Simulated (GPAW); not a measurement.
# Work function of W2NOS MXene monolayer at several levels, part 2 of 3

Aim: the work function of both faces of W2NOS MXene monolayer, and its spread over functionals and bases.

GPAW 26.7.0; GPAW, PAW setups; layer in a repeated cell with vacuum, relaxation of atoms and in-plane cell (the session's first sound run).

So far, upper work function (eV): step 3 (plane waves, PBE) 6.19.

### 4. Self-consistent run: xc = "revPBE"

The same geometry under revPBE, to see how far the functional moves the levels against the vacuum.

Input file run.py:

```python
import json
import numpy as np
from ase import Atoms
from gpaw import GPAW, PW

slab = Atoms(
    ['S', 'W', 'N', 'W', 'O'],
    positions=[
        [0.00000, 1.68429, 8.00000],
        [1.45864, 0.84215, 9.68443],
        [-0.00000, -0.00000, 11.25166],
        [0.00000, 1.68429, 12.60232],
        [1.45864, 0.84215, 13.80437]],
    cell=[[2.91728, 0.0, 0.0], [-1.45864, 2.52644, 0.0], [0.0, 0.0, 21.8044]],
    pbc=[True, True, False])

slab.calc = GPAW(mode=PW(500), xc='revPBE', kpts={'size': (12, 12, 1), 'gamma': True},
                 occupations={'name': 'fermi-dirac', 'width': 0.05}, nbands='160%',
                 convergence={'density': 1e-05}, maxiter=200,
                 poissonsolver={'dipolelayer': 'xy'},
                 symmetry={'tolerance': 1e-3}, txt='slab.txt')
result = {}
energy = slab.get_potential_energy()
fermi = slab.calc.get_fermi_level()
v = slab.calc.get_electrostatic_potential().mean((0, 1)) - fermi
n = slab.calc.get_pseudo_density().mean((0, 1))
L = slab.cell[2, 2]
z = np.arange(len(v)) * L / len(v)
low, high = slab.positions[:, 2].min(), slab.positions[:, 2].max()
below, above = np.interp([low - 5.8, high + 5.8], z, v)
slopes = [np.interp(x, z, np.gradient(v, z)) for x in (low - 5.8, high + 5.8)]
eps = np.array([[slab.calc.get_eigenvalues(k, s) for k in range(len(slab.calc.get_ibz_k_points()))]
                for s in range(slab.calc.get_number_of_spins())]) - fermi
top, bottom = eps[eps < 0].max(), eps[eps > 0].min()
dipole = slab.get_dipole_moment()[2]
print(f'energy {energy:.4f} eV, Fermi level {fermi:.4f} eV, dipole {dipole:.5f} e A')
print(f'potential 5.8 A off the faces, from the Fermi level: lower {below:.4f} eV, upper {above:.4f} eV')
print(f'slope of the potential there: lower {slopes[0]:.5f}, upper {slopes[1]:.5f} eV/A')
print(f'nearest levels on the mesh: {top:.4f} and {bottom:.4f} eV')
print('magnetic moment', round(slab.get_magnetic_moment(), 3))
result.update(energy=energy, fermi=fermi, dipole=dipole, below=below, above=above, slopes=slopes, edges=[top, bottom],
              z=z.tolist(), v=v.tolist(), n=n.tolist(), positions=slab.positions.tolist(),
              forces=slab.get_forces(apply_constraint=False).tolist(), moments=slab.get_magnetic_moments().tolist())
json.dump(result, open('result.json', 'w'))
```

On the command line:

```sh
$ OMP_NUM_THREADS=1 OPENBLAS_NUM_THREADS=1 python run.py
```

Wall time 84 s (1 thread of Arm Neoverse V1, shared host); peak memory 0.25 GiB.

Numbers from this step:

```
dipole along the normal                    : -0.05031 e·Å
levels nearest the Fermi level on the mesh : -0.05674, 0.005636 eV from the Fermi level
upper work function                        : 6.049 eV
lower work function                        : 4.822 eV
```

The electrostatic potential energy of an electron (without an applied field's), less the Fermi level, planar mean oscillates, so the rows of the table below give means over windows of 1 Å about each position, cut where the curve ends. Its maxima inside the range that stand out by 2 % of the span (Å: eV): 8.7: -6.72, 10.7: -5.05, 11.7: -8.35, 13.4: -10.1. Its minima: 8.0: -23.8, 9.7: -29.1, 11.3: -14.5, 12.6: -30.1, 13.7: -12.6.

Table of electrostatic potential energy of an electron (without an applied field's), less the Fermi level, planar mean by z; means over each step:

z (Å), electrostatic potential energy of an electron (without an applied field's), less the Fermi level, planar mean (eV) and a bar from the least value:
```
        0        5.1 #############################
        1        4.8 #############################
        2        4.8 #############################
        3        4.8 #############################
        4        4.8 #############################
        5        4.8 #############################
        6        4.7 ############################
        7        1.1 ########################
        8      -16.8 ####
        9      -13.1 ########
       10      -20.6 
       11       -9.3 #############
       12      -15.8 #####
       13      -20.2 
       14       -5.6 #################
       15        5.5 #############################
       16        6.0 ##############################
       17        6.0 ##############################
       18        6.0 ##############################
       19        6.0 ##############################
       20        6.0 ##############################
       21        6.0 ##############################
```

The pseudo valence density, planar mean oscillates, so the rows of the table below give means over windows of 1.27 Å about each position, cut where the curve ends. Its maxima inside the range that stand out by 2 % of the span (Å: e/Å³): 8.4: 0.591, 9.6: 1.77, 11.3: 0.779, 12.5: 1.75, 13.8: 1.03. Its minima: 8.7: 0.541, 10.5: 0.446, 11.8: 0.616, 13.3: 0.753.

The pseudo valence density, planar mean by z; means over each step:

```
z (Å)  pseudo valence density, planar mean (e/Å³)
 4.45                                      9.6e-5
 5.71                                     0.00453
 6.98                                       0.182
 8.26                                       0.524
 9.53                                        1.19
10.79                                       0.626
12.06                                        1.03
13.33                                        1.01
14.61                                       0.243
15.88                                     0.00209
17.15                                      2.5e-5
```

Force by atom:

```
atom  x (eV/Å)  y (eV/Å)  z (eV/Å)   size
  S1     0.000     0.000    -0.148  0.148
  W2     0.000     0.000    -0.037  0.037
  N3     0.000     0.000    -0.026  0.026
  W4     0.000     0.000    -0.008  0.008
  O5     0.000     0.000     0.224  0.224
```

The upper face's work function is 6.049 eV, against 6.185 eV in the first plane-wave PBE run at this geometry.

### 5. Self-consistent run: xc = "LDA"

The same geometry under LDA, to see how far the functional moves the levels against the vacuum.

Changes to run.py since step 4:

```diff
@@ -16,3 +16,3 @@
 
-slab.calc = GPAW(mode=PW(500), xc='revPBE', kpts={'size': (12, 12, 1), 'gamma': True},
+slab.calc = GPAW(mode=PW(500), xc='LDA', kpts={'size': (12, 12, 1), 'gamma': True},
                  occupations={'name': 'fermi-dirac', 'width': 0.05}, nbands='160%',
```

It took 83 s on 1 thread; peak memory 0.25 GiB.

Numbers from this step:

```yaml
dipole_along_the_normal: -0.05659 e·Å
levels_nearest_the_fermi_level_on_the_mesh: -0.06230, 0.02274 eV from the Fermi level
upper_work_function: 6.568 eV
lower_work_function: 5.187 eV
```

The upper face's work function is 6.568 eV, against 6.185 eV in the first plane-wave PBE run at this geometry.

### 6. Self-consistent run: xc = "RPBE"

The same geometry under RPBE, to see how far the functional moves the levels against the vacuum.

Changes to run.py since step 5:

```diff
@@ -16,3 +16,3 @@
 
-slab.calc = GPAW(mode=PW(500), xc='LDA', kpts={'size': (12, 12, 1), 'gamma': True},
+slab.calc = GPAW(mode=PW(500), xc='RPBE', kpts={'size': (12, 12, 1), 'gamma': True},
                  occupations={'name': 'fermi-dirac', 'width': 0.05}, nbands='160%',
```

Elapsed: 84 s, on 1 thread; peak memory 0.25 GiB.

This step gave:

| Quantity | Value |
| --- | --- |
| dipole along the normal | -0.05010 e·Å |
| levels nearest the Fermi level on the mesh | -0.05658, 0.004960 eV from the Fermi level |
| upper work function | 6.044 eV |
| lower work function | 4.822 eV |

The upper face's work function is 6.044 eV, against 6.185 eV in the first plane-wave PBE run at this geometry.

### 7. OptPBE vdW: xc = "optPBE-vdW"

The same geometry under optPBE-vdW, to see how far the functional moves the levels against the vacuum (the van der Waals functionals take revPBE setups).

Changes to run.py since step 6:

```diff
@@ -16,3 +16,3 @@
 
-slab.calc = GPAW(mode=PW(500), xc='RPBE', kpts={'size': (12, 12, 1), 'gamma': True},
+slab.calc = GPAW(mode=PW(500), xc='optPBE-vdW', kpts={'size': (12, 12, 1), 'gamma': True},
                  occupations={'name': 'fermi-dirac', 'width': 0.05}, nbands='160%',
```

The job ended after 1.7 min (1 thread; peak memory 0.41 GiB).

Numbers from this step:

```
dipole along the normal                    : -0.05333 e·Å
levels nearest the Fermi level on the mesh : -0.06064, 0.007559 eV from the Fermi level
upper work function                        : 6.477 eV
lower work function                        : 5.176 eV
```

The electrostatic potential energy of an electron (without an applied field's), less the Fermi level, planar mean oscillates, so the rows of the table below give means over windows of 1 Å about each position, cut where the curve ends. Its maxima inside the range that stand out by 2 % of the span (Å: eV): 8.7: -6.65, 10.7: -4.95, 11.7: -8.25, 13.4: -9.90. Its minima: 8.0: -23.7, 9.7: -29.0, 11.3: -14.4, 12.6: -30.0, 13.7: -12.4.

The electrostatic potential energy of an electron (without an applied field's), less the Fermi level, planar mean by z; means over each step:

z (Å), electrostatic potential energy of an electron (without an applied field's), less the Fermi level, planar mean (eV) and a bar from the least value:
```
        0        5.4 #############################
        1        5.2 #############################
        2        5.2 #############################
        3        5.2 #############################
        4        5.2 #############################
        5        5.2 #############################
        6        5.0 ############################
        7        1.3 ########################
        8      -16.7 ####
        9      -13.0 ########
       10      -20.5 
       11       -9.2 #############
       12      -15.7 #####
       13      -20.1 
       14       -5.4 #################
       15        5.9 #############################
       16        6.5 ##############################
       17        6.5 ##############################
       18        6.5 ##############################
       19        6.5 ##############################
       20        6.5 ##############################
       21        6.5 ##############################
```

The upper face's work function is 6.477 eV, against 6.185 eV in the first plane-wave PBE run at this geometry.

### 8. Self-consistent run: xc = "vdW-DF2"

The same geometry under vdW-DF2, to see how far the functional moves the levels against the vacuum (the van der Waals functionals take revPBE setups).

Changes to run.py since step 7:

```diff
@@ -16,3 +16,3 @@
 
-slab.calc = GPAW(mode=PW(500), xc='optPBE-vdW', kpts={'size': (12, 12, 1), 'gamma': True},
+slab.calc = GPAW(mode=PW(500), xc='vdW-DF2', kpts={'size': (12, 12, 1), 'gamma': True},
                  occupations={'name': 'fermi-dirac', 'width': 0.05}, nbands='160%',
```

Elapsed: 1.8 min, on 1 thread; peak memory 0.41 GiB.

Numbers from this step:

```yaml
dipole_along_the_normal: -0.05616 e·Å
levels_nearest_the_fermi_level_on_the_mesh: -0.005170, 0.02949 eV from the Fermi level
upper_work_function: 6.704 eV
lower_work_function: 5.333 eV
```

The upper face's work function is 6.704 eV, against 6.185 eV in the first plane-wave PBE run at this geometry.

### 9. Real-space grid: mode = "fd"

A real-space grid is a second complete basis, so it checks the plane-wave result.

Changes to run.py since step 8:

```diff
@@ -3,3 +3,3 @@
 from ase import Atoms
-from gpaw import GPAW, PW
+from gpaw import GPAW
 
@@ -16,3 +16,3 @@
 
-slab.calc = GPAW(mode=PW(500), xc='vdW-DF2', kpts={'size': (12, 12, 1), 'gamma': True},
+slab.calc = GPAW(mode='fd', h=0.18, xc='PBE', kpts={'size': (12, 12, 1), 'gamma': True},
                  occupations={'name': 'fermi-dirac', 'width': 0.05}, nbands='160%',
```

It took 5 min on 1 thread; peak memory 0.7 GiB.

This step gave:

```yaml
dipole_along_the_normal: -0.05196 e·Å
levels_nearest_the_fermi_level_on_the_mesh: -0.05264, 0.002949 eV from the Fermi level
upper_work_function: 6.198 eV
lower_work_function: 4.922 eV
```

The electrostatic potential energy of an electron (without an applied field's), less the Fermi level, planar mean by z:

```
z (Å)  electrostatic potential energy of an electron (without an applied field's), less the Fermi level, planar mean (eV)
  0.0                                                                                                                5.56
  0.5                                                                                                                4.92
  1.0                                                                                                                4.92
  1.5                                                                                                                4.92
  2.0                                                                                                                4.92
  2.5                                                                                                                4.92
  3.0                                                                                                                4.92
  3.5                                                                                                                4.92
  4.0                                                                                                                4.92
  4.5                                                                                                                4.92
  5.0                                                                                                                4.92
  5.5                                                                                                                4.90
  6.0                                                                                                                4.81
  6.5                                                                                                                4.38
  7.0                                                                                                                2.32
  7.5                                                                                                               -6.88
  8.0                                                                                                               -23.7
  8.5                                                                                                               -9.34
  9.0                                                                                                               -10.0
  9.5                                                                                                               -26.5
 10.0                                                                                                               -22.5
 10.5                                                                                                               -6.93
 11.0                                                                                                               -8.77
 11.5                                                                                                               -10.3
 12.0                                                                                                               -13.1
 12.5                                                                                                               -29.1
 13.0                                                                                                               -20.2
 13.5                                                                                                               -10.2
 14.0                                                                                                               -6.91
 14.5                                                                                                                4.11
 15.0                                                                                                                5.89
 15.5                                                                                                                6.15
 16.0                                                                                                                6.19
 16.5                                                                                                                6.20
 17.0                                                                                                                6.20
 17.5                                                                                                                6.20
 18.0                                                                                                                6.20
 18.5                                                                                                                6.20
 19.0                                                                                                                6.20
 19.5                                                                                                                6.20
 20.0                                                                                                                6.20
 20.5                                                                                                                6.20
 21.0                                                                                                                6.20
 21.5                                                                                                                6.20
```

The upper face's work function is 6.198 eV, against 6.185 eV in the first plane-wave PBE run at this geometry.

(Continued in part 3 of 3.)

[Logs are printed without paths, hosts, clocks, repeated set-up lines and the standing remarks that a program may print on its own settings, such as how far it seeks lower states.]

[Hosts, paths, dates, database ids (printed as entryN), source tags and the programs' standing remarks are cut or masked in the printed files.]
